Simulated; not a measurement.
# The 1T-NiSe2 bilayer (AA) under a gate, part 2 of 3

How does the 1T-NiSe2 bilayer (AA) take up charge from its gate?

Plane-wave DFT, PBE-D3(BJ), built-in PAW.

So far. Step 2 (Relaxing the slab): The lattice constant a goes from 3.550 to 3.528 Å.

## Step 3: Gated layer, added electrons 0, start network

The slab is cut off from its images along the normal. A charged sheet stands for each gate, the layer takes the opposite charge, and a barrier ahead of the sheet keeps electrons from leaking to it. The uncharged case sets the zero; a dense mesh is needed because few carriers fill a small part of the zone.

The cell differs from the one that the last finished run ended in (c 46.183 → 44.881 Å).

Contents of input.yaml:

```yaml
crystal:
  lattice:
    - [3.5275727638, 0.0, 0.0]
    - [-1.7637863819, 3.0549676271, 0.0]
    - [0.0, 0.0, 44.8808097531]
  atoms:
    - { symbol: Se, position: [0.6666666667, 0.3333333333, 0.4188872728] }
    - { symbol: Ni, position: [0.0, 0.0, 0.4468813011] }
    - { symbol: Se, position: [0.3333333333, 0.6666666667, 0.4740391839] }
    - { symbol: Se, position: [0.6666666667, 0.3333333333, 0.5259608161] }
    - { symbol: Ni, position: [0.0, 0.0, 0.5531186989] }
    - { symbol: Se, position: [0.3333333333, 0.6666666667, 0.5811127272] }
  periodic: [true, true, false]
  symmetry: { detect: true }
kpoints:
  mp_grid: { grid: [48, 48, 1] }
  band_path:
    path: [[0, 0, 0], [0.5, 0, 0], [0.33333333, 0.33333333, 0], [0, 0, 0]]
    npoints: 16
hamiltonian:
  xc: pbe
  dispersion: d3bj
scf:
  occupations: { method: fermi_dirac, width: 0.02585 }
  convergence: { dr2_threshold: 1.0e-10 }
output:
  forces: true
  eigenvalues: true
  dos: { projected: true, e_range: [-3, 3], de: 0.01 }
  write_potential: true
  write_density: true
  volumetric_format: npy
  elf: true
external_charges:
  - { charge: 0, barrier: 10, axis: 3, height: 29.581, sigma: 0.25 }
```

Started as:

```bash
$ dft run input.yaml --threads 4 --pin off --max-ram 16384MiB --backend cpu --events-out ev --progress --plain --runs-dir out
```

Numbers of over 12 decimals in the logs are rounded to 6 here.

Log:

```text
[...]
Crystal: 6 atoms, lattice volume = 483.663 Å³
Basis set: ecut = 420 eV, 9431 PW (Γ), exchange–correlation on 48×48×600 points (8 copies of the dense FFT grid, shifted against one another)
Bands: 60, of which v1, the nominal top of the filled ones, is band 50 counted from 1 (49 counted from 0)
Symmetry: 6 space group operations
k-points: 217 of 2304 (time reversal used)
[...]
SCF iter   1: F=—  HF=-33559.326700 eV  |F-HF|=—  |Δ(HF+E_count)|=         —  Δρ=5.44e-3  dr2=1.73e-1  ethr=1.77e-3  ⟨swp⟩=16.4  Hψ=82370  notcnv=0  defer=122
[...]
SCF iter  16: F=-33559.303115 eV  HF=-33559.303115 eV  |F-HF|=1.82e-10  |Δ(HF+E_count)|=  1.96e-10  Δρ=2.15e-8  dr2=3.11e-11  ethr=1.00e-12  ⟨swp⟩=11.3  Hψ=76523  notcnv=0
SCF 1 converged in 16 iterations: F = -33559.303115 eV  dr2 = 3.11e-11
[...]
NSCF: frozen V_eff on 49 k-points
WARN: The output density's exchange-correlation potential varies sharply where the density is thin. Do not read a vacuum level from v_tot or v_xc, or from such a field of the output density. On a cell that repeats whose density bears no net charge and no dipole along the vacuum's axis use v_es (v_loc + v_h of the components); under efield.dipole_correction with no amplitude use v_es + v_field, which holds any externa [...]
SCF converged after 16 iterations
[...]
Free energy (F): -33559.303115 eV
[...]
Internal energy: -33559.296783 eV  (E = F + TS)
E sigma→0 (E₀):  -33559.299949 eV
Entropy (-TS):   -0.006332 eV (-1.055 meV/atom)
Fermi energy:    -5.005601 eV
[...]
--- Forces (eV/Å), atoms and charges each counted from 1 ---
  atom   1  Se     0.00000000     0.00000000     0.00607947
  atom   2  Ni    -0.00000000     0.00000000     0.00827094
  atom   3  Se     0.00000000    -0.00000000    -0.01536790
  atom   4  Se    -0.00000000     0.00000000     0.01515881
  atom   5  Ni     0.00000000    -0.00000000    -0.00922544
  atom   6  Se    -0.00000000     0.00000000    -0.01340252
  external charge   1     0.00000000     0.00000000     0.00848681
  max |Σ_I F_I| component, the external charges' with the atoms': 1.76e-7 eV/Å
--- Band table (eV; the first three rows and the last of 217) ---
  k-point 0: bands = [... 46 lower, -5.3932, -5.0316, -5.0316, -4.3157, -3.7078, -3.7078, -3.3489, -3.3489, ... 6 higher]
  k-point 1: bands = [... 46 lower, -5.4011, -5.0600, -5.0370, -4.2939, -3.7376, -3.7123, -3.3743, -3.3497, ... 6 higher]
  k-point 2: bands = [... 46 lower, -5.4246, -5.1434, -5.0535, -4.2451, -3.8174, -3.7255, -3.4482, -3.3522, ... 6 higher]
  k-point 216: bands = [... 46 lower, -6.8043, -6.8043, -6.5669, -6.5665, -4.9903, -4.9899, -3.7215, -3.7214, ... 6 higher]
```

It took 6.9 min on 4 threads of Arm Neoverse V1, shared host; peak memory 3.8 GiB.

Numbers from this step:

- energy at zero smearing: -33559.2999 eV
- potential beyond the upper barrier and gate, less the barrier, from the Fermi level: 4.984 eV

Running mean over a fixed 2.5 Å (it still follows the layers) of the planar mean; beyond a gate it holds the 10 eV model barrier. The electron's electrostatic potential energy less the Fermi level by z:

```csv
z (Å),electron's electrostatic potential energy less the Fermi level (eV)
4,5.03
6,5.03
8,5.03
10,5.03
12,5.03
14,5.03
16,4.95
18,0.170
20,-7.22
22,-2.29
24,-6.25
26,-4.40
28,4.09
30,11.6
32,15.0
34,15.0
36,15.0
38,15.0
40,15.0
```

The density of states has structure finer than the step of the table below, so its rows give means over 0.1 eV, whole bins alone (the curve runs from -3 to 2 eV). Peaks (eV: height): -2.62: 10.2, -2.16: 35.6, -1.83: 19.1, -1.63: 11.7, -1.25: 11.6, 0.92: 18.7, 1.14: 11.4.

Table of density of states by energy, zero at the Fermi level; means over each step:

energy (eV), density of states (states/eV a cell) and a bar:
```
     -2.9        5.7 ########
     -2.8        6.0 ########
     -2.7        7.3 ##########
     -2.6        8.3 ###########
     -2.5        6.0 ########
     -2.4        3.2 ####
     -2.3        5.9 ########
     -2.2       22.6 ##############################
     -2.1       15.7 #####################
     -2.0        8.0 ###########
     -1.9        9.4 ############
     -1.8       10.3 ##############
     -1.7        6.3 ########
     -1.6        8.0 ###########
     -1.5        5.7 ########
     -1.4        5.7 ########
     -1.3        6.9 #########
     -1.2        5.9 ########
     -1.1        5.1 #######
     -1.0        4.4 ######
     -0.9        3.6 #####
     -0.8        3.0 ####
     -0.7        2.7 ####
     -0.6        2.3 ###
     -0.5        2.2 ###
     -0.4        2.1 ###
     -0.3        2.4 ###
     -0.2        1.6 ##
     -0.1        1.9 ###
      0.0        2.9 ####
      0.1        4.4 ######
      0.2        3.9 #####
      0.3        4.3 ######
      0.4        3.5 #####
      0.5        3.5 #####
      0.6        3.1 ####
      0.7        2.9 ####
      0.8        3.5 #####
      0.9        6.8 #########
      1.0        4.3 ######
      1.1        7.1 #########
      1.2        5.2 #######
      1.3        5.2 #######
      1.4        7.6 ##########
      1.5        5.2 #######
      1.6        6.5 #########
      1.7        1.1 #
      1.8        0.0
```

Projected DOS per atom over height of the atomic layer and energy from the Fermi level. Layers: Se Ni Se Se Ni Se from below.

Values in states/eV, 22 rows by 6 columns, each cell a mean:
```
0.0 0.0 0.0 0.0 0.0 0.0
0.6 0.4 0.8 0.8 0.4 0.6
1.0 0.8 1.4 1.4 0.8 1.0
0.9 0.8 1.2 1.2 0.8 0.9
1.0 0.8 1.0 1.0 0.8 1.0
0.6 0.4 0.6 0.6 0.4 0.6
0.6 0.6 0.5 0.5 0.6 0.6
0.8 0.7 0.5 0.5 0.7 0.8
0.7 0.7 0.4 0.4 0.7 0.7
0.4 0.2 0.3 0.3 0.2 0.4
0.5 0.2 0.4 0.4 0.2 0.5
0.5 0.2 0.4 0.4 0.2 0.5
0.7 0.4 0.5 0.5 0.4 0.7
0.9 0.8 0.7 0.7 0.8 0.9
1.0 1.3 0.8 0.8 1.3 1.0
0.7 2.0 0.6 0.6 2.0 0.7
0.9 2.9 0.6 0.6 2.9 0.9
0.5 3.3 0.5 0.5 3.3 0.5
0.5 7.8 0.4 0.4 7.8 0.5
0.4 1.4 0.4 0.4 1.4 0.4
0.8 2.3 0.7 0.7 2.3 0.8
0.6 1.6 0.5 0.5 1.6 0.6
```
Columns: height of the atomic layer (Å) from 18.8 to 26.1 (not evenly spaced); rows upwards: energy from the Fermi level (eV) from -2.98 to 1.97.

Electronic bands along the path, in eV, zero at the Fermi level:

```csv
point,band 47,band 48,band 49,band 50,band 51,band 52,band 53,band 54
Γ,-0.39,-0.03,-0.03,0.69,1.30,1.30,1.66,1.66
halfway,-1.25,-1.24,-0.85,-0.30,-0.09,1.01,1.28,1.64
M,-2.19,-2.02,-2.01,-1.27,0.57,0.90,1.16,1.68
halfway,-2.01,-1.82,-1.64,-1.33,0.31,0.51,0.96,1.47
K,-1.80,-1.80,-1.56,-1.56,0.02,0.02,1.28,1.28
halfway,-1.38,-1.31,-1.05,-0.45,0.42,0.62,0.73,1.63
Γ,-0.39,-0.03,-0.03,0.69,1.30,1.30,1.66,1.66
```

Valence density in the ca plane at fractional y = 0.000, with atoms of Ni within 0.2 Å of it. It is the smooth field of the valence electrons, not physical close to the nuclei.

Ten steps, logarithmic in the rise over the least value, from '0' (0 e/Å³) to '9' (46 e/Å³), each cell a mean:
```
00000000000000000000014786200000001378620000
00000000000000000000011332100000001134210000
00000000000000000000111111110000001111111000
00000000000000000001111001111000111100011100
00000000000000000001111001111000111100011100
00000000000000000000111001111000011110111100
00000000000000000000011121100000001112110000
00000000000000000000012564100000001256410000
00000000000000000000014997200000001489730000
```
Columns run along c (16.0 Å, from fractional 0.25 to 0.61 of the cell), rows up along a (3.5 Å). Atoms in or near the plane, at fractional coordinates: Ni at (0.45, 0.00), Ni at (0.55, 0.00).

Electrostatic potential energy in the ca plane at fractional y = 0.000, with atoms of Ni within 0.2 Å of it. With pseudopotentials it is smooth inside the atoms' cores, unlike the true potential.

Ten even steps from '0' (-58 eV) to '9' (0 eV), each cell a mean:
```
99999999999999999999983001699999998400069999
99999999999999999999997435899999999743589999
99999999999999999999988888889999998888888999
99999999999999999998888999888999888899988899
99999999999999999998788999878899877899987889
99999999999999999999889999888999988899988899
99999999999999999999998767899999999876789999
99999999999999999999985103799999998610279999
99999999999999999999982000599999998300058999
```
Columns run along c (16.0 Å, from fractional 0.25 to 0.61 of the cell; values clipped at the 3rd and 97th percentile), rows up along a (3.5 Å). Atoms in or near the plane, at fractional coordinates: Ni at (0.45, 0.00), Ni at (0.55, 0.00).

ELF in the ca plane at fractional y = 0.000, with atoms of Ni within 0.2 Å of it. It is the smooth field of the valence electrons, not physical close to the nuclei.

Ten even steps from '0' (0.00) to '9' (0.71), each cell a mean:
```
00000000000000000001223674221000122357532210
00000000000000000123432332343101244233224431
00000000000000002467875224687422577532368875
00000000000000024799997435899634799743589998
00000000000000025899997435899634899743589999
00000000000000013689986335898523788742479987
00000000000000001245653222465311466322246653
00000000000000000012322453232100132245323210
00000000000000000001224785321000122479632110
```
Columns run along c (16.0 Å, from fractional 0.25 to 0.61 of the cell), rows up along a (3.5 Å). Atoms in or near the plane, at fractional coordinates: Ni at (0.45, 0.00), Ni at (0.55, 0.00).

There is no gap.

## Step 4: Gated layer, added electrons 1×10¹³ per cm², start atoms

input.yaml, the sections that differ from step 3:

```yaml
total_charge: -0.010777
kpoints:
  mp_grid: { grid: [48, 48, 1] }
output:
  forces: true
  eigenvalues: true
  write_potential: true
  write_density: true
  volumetric_format: npy
external_charges:
  - { charge: 0, barrier: 10, axis: 3, height: 29.581, sigma: 0.25 }
  - { charge: 0.010777, axis: 3, height: 31.081, sigma: 0.5 }
# crystal, hamiltonian, scf: as in step 3
```

Log:

```text
[...]
Crystal: 6 atoms, lattice volume = 483.663 Å³
Basis set: ecut = 420 eV, 9431 PW (Γ), exchange–correlation on 48×48×600 points (8 copies of the dense FFT grid, shifted against one another)
Bands: 61, of which v1, the nominal top of the filled ones, is band 50 counted from 1 (49 counted from 0)
Symmetry: 6 space group operations
k-points: 217 of 2304 (time reversal used)
[...]
SCF iter   1: F=—  HF=-33561.580728 eV  |F-HF|=—  |Δ(HF+E_count)|=         —  Δρ=6.16e-2  dr2=1.97e1  ethr=3.10e-3  ⟨swp⟩=18.0  Hψ=90880  notcnv=0  defer=7
[...]
SCF iter  16: F=-33559.353358 eV  HF=-33559.353358 eV  |F-HF|=9.31e-10  |Δ(HF+E_count)|=  7.06e-10  Δρ=1.41e-8  dr2=8.26e-13  ethr=1.00e-12  ⟨swp⟩=9.0  Hψ=76592  notcnv=0
SCF 1 converged in 16 iterations: F = -33559.353358 eV  dr2 = 8.26e-13
[...]
SCF converged after 16 iterations
[...]
Free energy (F): -33559.353358 eV
[...]
Internal energy: -33559.346969 eV  (E = F + TS)
E sigma→0 (E₀):  -33559.350163 eV
Entropy (-TS):   -0.006389 eV (-1.065 meV/atom)
Fermi energy:    -4.659356 eV
[...]
--- Forces (eV/Å), atoms and charges each counted from 1 ---
  atom   1  Se     0.00000000     0.00000000     0.00498937
  atom   2  Ni     0.00000000     0.00000000     0.00875399
  atom   3  Se    -0.00000000    -0.00000000    -0.01338616
  atom   4  Se     0.00000000     0.00000000     0.00671797
  atom   5  Ni     0.00000000    -0.00000000    -0.00848179
  atom   6  Se     0.00000000     0.00000000    -0.00712192
  external charge   1     0.00000000     0.00000000     0.00950314
  external charge   2     0.00000000     0.00000000    -0.00097460
  max |Σ_I F_I| component, the external charges' with the atoms': 3.91e-9 eV/Å
--- Band table (eV; the first three rows and the last of 217) ---
  k-point 0: bands = [... 46 lower, -5.0488, -4.6875, -4.6875, -3.9768, -3.3635, -3.3635, -3.0042, -3.0042, ... 7 higher]
  k-point 1: bands = [... 46 lower, -5.0567, -4.7159, -4.6929, -3.9548, -3.3934, -3.3681, -3.0297, -3.0051, ... 7 higher]
  k-point 2: bands = [... 46 lower, -5.0801, -4.7997, -4.7094, -3.9053, -3.4733, -3.3813, -3.1036, -3.0076, ... 7 higher]
  k-point 216: bands = [... 46 lower, -6.4588, -6.4585, -6.2246, -6.2201, -4.6493, -4.6458, -3.3808, -3.3782, ... 7 higher]
```

It took 6.1 min on 4 threads; peak memory 3.9 GiB; 24 min of CPU time.

Numbers from this step:

| Item | Value |
| --- | --- |
| energy at zero smearing | -33559.3502 eV |
| potential beyond the upper barrier and gate, less the barrier, from the Fermi level | 4.290 eV |

Against the uncharged case this takes +0.69 V.

## Step 5: Gated layer, added electrons 3×10¹³ per cm², start atoms

input.yaml: that of step 4 with these lines changed.

```diff
@@ -14,3 +14,3 @@
   symmetry: { detect: true }
-total_charge: -0.010777
+total_charge: -0.03233
 kpoints:
@@ -31,2 +31,2 @@
   - { charge: 0, barrier: 10, axis: 3, height: 29.581, sigma: 0.25 }
-  - { charge: 0.010777, axis: 3, height: 31.081, sigma: 0.5 }
+  - { charge: 0.03233, axis: 3, height: 31.081, sigma: 0.5 }
```

Log:

```text
[...]
Crystal: 6 atoms, lattice volume = 483.663 Å³
Basis set: ecut = 420 eV, 9431 PW (Γ), exchange–correlation on 48×48×600 points (8 copies of the dense FFT grid, shifted against one another)
Bands: 61, of which v1, the nominal top of the filled ones, is band 50 counted from 1 (49 counted from 0)
Symmetry: 6 space group operations
k-points: 217 of 2304 (time reversal used)
[...]
--- Band table (eV; the first three rows and the last of 217) ---
  k-point 0: bands = [... 46 lower, -4.3662, -4.0055, -4.0055, -3.3057, -2.6814, -2.6814, -2.3210, -2.3210, ... 7 higher]
  k-point 1: bands = [... 46 lower, -4.3741, -4.0341, -4.0109, -3.2832, -2.7114, -2.6860, -2.3465, -2.3219, ... 7 higher]
  k-point 2: bands = [... 46 lower, -4.3975, -4.1183, -4.0273, -3.2323, -2.7916, -2.6992, -2.4206, -2.3244, ... 7 higher]
  k-point 216: bands = [... 46 lower, -5.7742, -5.7735, -5.5460, -5.5334, -3.9736, -3.9640, -2.7059, -2.6976, ... 7 higher]
[key lines of the parts left out:]
SCF converged after 17 iterations
Free energy (F): -33559.433173 eV
Fermi energy:    -3.973214 eV
```

Run time: 6.8 min. Hardware: 4 threads; peak memory 3.9 GiB; 27 min of CPU time.

Against the uncharged case this takes +2.07 V.

## Step 6: Gated layer, added electrons 6×10¹³ per cm², start atoms

input.yaml: that of step 5 with these lines changed.

```diff
@@ -14,3 +14,3 @@
   symmetry: { detect: true }
-total_charge: -0.03233
+total_charge: -0.06466
 kpoints:
@@ -31,2 +31,2 @@
   - { charge: 0, barrier: 10, axis: 3, height: 29.581, sigma: 0.25 }
-  - { charge: 0.03233, axis: 3, height: 31.081, sigma: 0.5 }
+  - { charge: 0.06466, axis: 3, height: 31.081, sigma: 0.5 }
```

Log:

```text
[...]
Crystal: 6 atoms, lattice volume = 483.663 Å³
Basis set: ecut = 420 eV, 9431 PW (Γ), exchange–correlation on 48×48×600 points (8 copies of the dense FFT grid, shifted against one another)
Bands: 61, of which v1, the nominal top of the filled ones, is band 50 counted from 1 (49 counted from 0)
Symmetry: 6 space group operations
k-points: 217 of 2304 (time reversal used)
[...]
--- Band table (eV; the first three rows and the last of 217) ---
  k-point 0: bands = [... 46 lower, -3.3607, -3.0000, -3.0000, -2.3185, -1.6762, -1.6762, -1.3135, -1.3135, ... 7 higher]
  k-point 1: bands = [... 46 lower, -3.3685, -3.0288, -3.0054, -2.2951, -1.7063, -1.6808, -1.3391, -1.3144, ... 7 higher]
  k-point 2: bands = [... 46 lower, -3.3918, -3.1138, -3.0218, -2.2420, -1.7870, -1.6941, -1.4133, -1.3170, ... 7 higher]
  k-point 216: bands = [... 46 lower, -4.7650, -4.7641, -4.5449, -4.5210, -2.9777, -2.9591, -1.7110, -1.6942, ... 7 higher]
[key lines of the parts left out:]
SCF converged after 15 iterations
Free energy (F): -33559.501967 eV
Fermi energy:    -2.962236 eV
```

Elapsed: 5.6 min, on 4 threads; peak memory 3.8 GiB; 22 min of CPU time.

Against the uncharged case this takes +4.09 V.

## Step 7: Gated layer, added electrons 10×10¹³ per cm², start atoms

input.yaml: that of step 6 with these lines changed.

```diff
@@ -14,3 +14,3 @@
   symmetry: { detect: true }
-total_charge: -0.06466
+total_charge: -0.107766
 kpoints:
@@ -31,2 +31,2 @@
   - { charge: 0, barrier: 10, axis: 3, height: 29.581, sigma: 0.25 }
-  - { charge: 0.06466, axis: 3, height: 31.081, sigma: 0.5 }
+  - { charge: 0.107766, axis: 3, height: 31.081, sigma: 0.5 }
```

Log:

```text
[...]
Crystal: 6 atoms, lattice volume = 483.663 Å³
Basis set: ecut = 420 eV, 9431 PW (Γ), exchange–correlation on 48×48×600 points (8 copies of the dense FFT grid, shifted against one another)
Bands: 61, of which v1, the nominal top of the filled ones, is band 50 counted from 1 (49 counted from 0)
Symmetry: 6 space group operations
k-points: 217 of 2304 (time reversal used)
[...]
--- Band table (eV; the first three rows and the last of 217) ---
  k-point 0: bands = [... 46 lower, -2.0626, -1.7011, -1.7011, -1.0488, -0.3782, -0.3782, -0.0115, -0.0115, ... 7 higher]
  k-point 1: bands = [... 46 lower, -2.0704, -1.7301, -1.7064, -1.0240, -0.4084, -0.3828, -0.0372, -0.0124, ... 7 higher]
  k-point 2: bands = [... 46 lower, -2.0935, -1.8160, -1.7228, -0.9674, -0.4899, -0.3962, -0.1117, -0.0151, ... 7 higher]
  k-point 216: bands = [... 46 lower, -3.4615, -3.4610, -3.2502, -3.2128, -1.6913, -1.6615, -0.4260, -0.3980, ... 7 higher]
[key lines of the parts left out:]
SCF converged after 15 iterations
Free energy (F): -33559.501098 eV
Fermi energy:    -1.657412 eV
```

Elapsed: 5.6 min, on 4 threads; peak memory 3.9 GiB.

Running mean over a fixed 2.5 Å (it still follows the layers) of the planar mean; beyond a gate it holds the 10 eV model barrier. The electron's electrostatic potential energy less the Fermi level by z:

```csv
z (Å),electron's electrostatic potential energy less the Fermi level (eV)
4,5.04
5,5.04
6,5.04
7,5.04
8,5.04
9,5.04
10,5.04
11,5.04
12,5.04
13,5.04
14,5.04
15,5.04
16,4.97
17,3.74
18,0.185
19,-5.02
20,-7.21
21,-5.79
22,-2.29
23,-2.51
24,-6.27
25,-7.22
26,-4.50
27,0.158
28,2.62
29,4.66
30,6.95
31,8.84
32,8.39
33,8.28
34,8.27
35,8.27
36,8.27
37,8.27
38,8.27
39,8.27
40,8.27
41,8.27
```

Against the uncharged case this takes +6.71 V.

## Step 8: Gated layer, added electrons -1×10¹³ per cm², start atoms

input.yaml: that of step 7 with these lines changed.

```diff
@@ -14,3 +14,3 @@
   symmetry: { detect: true }
-total_charge: -0.107766
+total_charge: 0.010777
 kpoints:
@@ -31,2 +31,2 @@
   - { charge: 0, barrier: 10, axis: 3, height: 29.581, sigma: 0.25 }
-  - { charge: 0.107766, axis: 3, height: 31.081, sigma: 0.5 }
+  - { charge: -0.010777, axis: 3, height: 31.081, sigma: 0.5 }
```

Log:

```text
[...]
Crystal: 6 atoms, lattice volume = 483.663 Å³
Basis set: ecut = 420 eV, 9431 PW (Γ), exchange–correlation on 48×48×600 points (8 copies of the dense FFT grid, shifted against one another)
Bands: 60, of which v1, the nominal top of the filled ones, is band 50 counted from 1 (49 counted from 0)
Symmetry: 6 space group operations
k-points: 217 of 2304 (time reversal used)
[...]
--- Band table (eV; the first three rows and the last of 217) ---
  k-point 0: bands = [... 46 lower, -5.7396, -5.3775, -5.3775, -4.6566, -4.0539, -4.0539, -3.6953, -3.6953, ... 6 higher]
  k-point 1: bands = [... 46 lower, -5.7475, -5.4058, -5.3829, -4.6351, -4.0837, -4.0585, -3.7208, -3.6962, ... 6 higher]
  k-point 2: bands = [... 46 lower, -5.7710, -5.4890, -5.3995, -4.5869, -4.1633, -4.0716, -3.7946, -3.6987, ... 6 higher]
  k-point 216: bands = [... 46 lower, -7.1520, -7.1516, -6.9148, -6.9109, -5.3358, -5.3331, -4.0667, -4.0638, ... 6 higher]
[key lines of the parts left out:]
SCF converged after 19 iterations
Free energy (F): -33559.245926 eV
Fermi energy:    -5.353767 eV
```

The job ended after 7.4 min (4 threads; peak memory 3.8 GiB; 29 min of CPU time).

Against the uncharged case this takes -0.70 V.

(Continued in part 3 of 3.)

[Logs are printed without paths, hosts, clocks, repeated set-up lines and the standing remarks that a program may print on its own settings, such as how far it seeks lower states.]

[Hosts, paths, dates, database ids (printed as entryN), source tags and the programs' standing remarks are cut or masked in the printed files.]

[Maps of the electrostatic potential energy from the program leave out the sawtooth potential of an applied field or a dipole correction, so their vacuum need not be flat; planar profiles and work functions include it.]

[The density of states shown here was stored with 400 of the rows of the run's finer table, so its peaks can read low, often by over a quarter, or be missed, and its means over a window can be off by a tenth or more.]
